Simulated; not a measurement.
# Barium on Rh(111): dipole repulsion and the weakening of the adsorption bond from 1/9 to 1/4 monolayer

Barium on a metal lowers the work function, which is why it is put on electron emitters, but a denser layer holds each atom less firmly. I have total energies for Ba on Rh(111) at two coverages, and they show this weakening. The same runs give work functions, and these reveal the surface dipoles. I want to know how much of the weakening the repulsion of those dipoles explains.

## From work function to dipole

I treat each adatom as a charge q at height d above the image plane, with its counter-charge in the metal. Averaged along the surface, this is a sheet of charge nq facing a sheet −nq. By Gauss's law the field between them is nq/ε₀, so the potential rises by nqd/ε₀ on the way out. With μ = qd, an electron leaves more easily by

Δφ = −e nμ/ε₀

With μ in e Å and energies in eV, e²/ε₀ becomes 4π × 14.4 eV Å.

## From dipole to repulsion

Two adatoms a distance r apart repel directly, and each is attracted by the other's image:

w(r) = (q²/4πε₀) [1/r − 1/√(r² + 4d²)]

Expanding in d/r gives

w(r) = (2μ²/4πε₀r³) (1 − 3d²/r² + …)

I keep the first term, which requires the spacing to be large beside d. An adatom's attraction to its own image belongs to the single bond and is left out here.

Both layers form triangular nets. With spacing a, n = 2/(√3a²) and the neighbours lie at r² = a²(i² + ij + j²), with i and j whole numbers, not both zero. Hence

Σ 1/r³ = S n^(3/2), S = (√3/2)^(3/2) Σ (i² + ij + j²)^(−3/2)

I sum directly out to a radius R and replace the rest by the integral ∫ 2πrn dr/r³ = 2πn/R, enlarging R until S settles. The six nearest neighbours supply a little over half. Each pair is shared by two adatoms, so the repulsion per adatom is μ²S n^(3/2)/(4πε₀).

The dipoles are not rigid, because each shrinks in the field of the others. I give the change a quadratic cost with a constant polarisability α:

U = (μ − μ₀)²/2α + μ²S n^(3/2)/(4πε₀)

Setting dU/dμ = 0 gives μ₀ − μ = 2αμS n^(3/2)/(4πε₀), or

1/μ = 1/μ₀ + (2αS/4πε₀μ₀) n^(3/2)

This is Topping's law. At the minimum the first term of U equals μ(μ₀ − μ)S n^(3/2)/(4πε₀), so the total is

U = μμ₀S n^(3/2)/(4πε₀)

## The numbers

| quantity | symbol | value | unit | origin |
| --- | --- | --- | --- | --- |
| area of the 1×1 cell | A_1 | 6.253 | Å² | from the measured lattice constant |
| work function of the clean face | φ_0 | 5.167 | eV | computed [1] |
| work function at 1/9 ML | φ_1 | 2.130 | eV | computed [1] |
| work function at 1/4 ML | φ_2 | 1.996 | eV | computed [1] |
| lattice sum Σ 1/r³ over a triangular net, in units of n^(3/2) | S | 8.893 | – | pure number |
| total energy of the clean slab, 1×1 cell | E_clean | −25609.9437 | eV | computed [1] |
| total energy of the cell of 9 surface atoms with one Ba | E_1 | −2.36441464×10⁵ | eV | computed [1] |
| total energy of the cell of 4 surface atoms with one Ba | E_2 | −1.08391433×10⁵ | eV | computed [1] |

[1] Computed: unnamed code, plane-wave DFT, PBE, built-in PAW.

Constants: e^2/4πε_0 = 14.4 eV Å.

At 1/9 monolayer:

n₁ = 1/(9A) = 1/(9 × 6.253 Å²) = 0.01777 Å⁻²

μ₁ = (5.167 − 2.130)/(4π × 14.4 × 0.01777) = 3.037/3.216 = 0.944 e Å

At 1/4 monolayer:

n₂ = 1/(4A) = 1/(4 × 6.253 Å²) = 0.03998 Å⁻²

μ₂ = (5.167 − 1.996)/(4π × 14.4 × 0.03998) = 3.171/7.235 = 0.438 e Å

The straight line of 1/μ against n^(3/2), carried to zero coverage, gives the lone dipole:

μ₀ = (n₂^(3/2) − n₁^(3/2)) / (n₂^(3/2)/μ₁ − n₁^(3/2)/μ₂)

μ₀ = 0.005625/(0.008468 − 0.005408) = 0.005625/0.003060 = 1.84 e Å

The energies per adatom follow:

U₁ = 14.4 × 8.893 × 0.944 × 1.84 × 0.01777^(3/2) = 0.527 eV

U₂ = 14.4 × 8.893 × 0.438 × 1.84 × 0.03998^(3/2) = 0.825 eV

ΔU = 0.825 − 0.527 = 0.298 eV

An extrapolation from two points made me uneasy, but μ₀ drops out of the difference. Inserting its formula gives

ΔU = μ₁μ₂S (n₂^(3/2) − n₁^(3/2))/(4πε₀)

So U₁ and U₂ separately depend on the extrapolation, while ΔU needs only the two dipoles and Topping's law between them.

The split of U is also instructive. The bare repulsion is a fraction μ/μ₀ of it, about a half at the lower coverage and a quarter at the higher. That part therefore falls, and the rise in U is the cost of depolarising the adatoms.

## The total energies

The energy of a free Ba atom cancels between the two coverages:

ΔE_ad = (E₂ − 4E_clean) − (E₁ − 9E_clean) = 0.312 eV

All printed decimals must be kept, since both brackets round to −5952 eV. The positive sign means weaker binding at 1/4 monolayer.

| step | symbol | value | unit |
| --- | --- | --- | --- |
| adatoms an area at coverage 1 | n_1 | 0.01777 | Å⁻² |
| dipole an adatom at coverage 1, positive end outwards | μ_1 | 0.944 | e Å |
| adatoms an area at coverage 2 | n_2 | 0.03998 | Å⁻² |
| dipole an adatom at coverage 2, positive end outwards | μ_2 | 0.438 | e Å |
| dipole of a lone adatom, from 1/μ extrapolated in n^(3/2) | μ_0 | 1.84 | e Å |
| dipole repulsion an adatom at coverage 1 | U_1 | 0.527 | eV |
| dipole repulsion an adatom at coverage 2 | U_2 | 0.825 | eV |
| predicted weakening of the bond | ΔU | 0.298 | eV |
| change of adsorption energy from total energies | ΔE_ad | 0.312 | eV |

| quantity | estimate | reference | unit | estimate less reference |
| --- | --- | --- | --- | --- |
| change of adsorption energy | 0.298 | 0.312 (a) | eV | −0.014 |

(a) Full calculation: the total energies in the data.

## How far I trust it

The estimate is 0.014 eV low. The reference carries numerical noise of some hundredths of an eV, partly because the clean-slab energy enters the difference five times over. This is agreement. Dipoles and reference come from the same PBE calculations, so it supports the electrostatic picture within that description and is no test against a measured bond.

The model itself is less exact than the match suggests. At 1/4 monolayer the adatoms are roughly 5.4 Å apart. If d is about 1.5 Å, which is my guess, the neglected term lowers the nearest-neighbour repulsion by about a fifth and ΔU by somewhat less. The dipoles would still account for roughly four fifths of the weakening. My answer is therefore most of it, and possibly all.

## Using the number

ΔU applies directly to the question of whether a fixed amount of Ba spreads out at 1/9 monolayer or gathers in large patches at 1/4 with bare metal between. Spreading wins by about 0.3 eV per adatom, and an error of 0.1 eV would not change that verdict.

Desorption from an emitter needs more care, because removing one atom also relieves its neighbours. The relevant energy is

d(nU)/dn = U + (3/2) μ²S n^(3/2)/(4πε₀)

Its second term falls between the two coverages, so the desorption energy drops by roughly a third less than ΔU. Near 1200 K, where kT is about 0.1 eV, predicting the ratio of the two desorption rates within a factor of two allows an error of about 0.07 eV. The total energies here test ΔU but not the second term, so whether the estimate is that good remains open. An absolute lifetime would also need the full adsorption energy and the rate prefactor.

Wall times in the study that this comes from, which may hold more runs than are used here (PBE, cutoff 420 eV), all on 4 threads of Arm Neoverse V1, shared host:

| run | formula | atoms | k-mesh | wall time |
| --- | --- | --- | --- | --- |
| relaxation of atoms | Rh | 4 | 12×12×1 | 9.5 s |
| relaxation of atoms | BaRh36 | 37 | 4×4×1 | 21 min |
| relaxation of atoms and DOS | BaRh16 | 17 | 6×6×1 | 4.4 min |
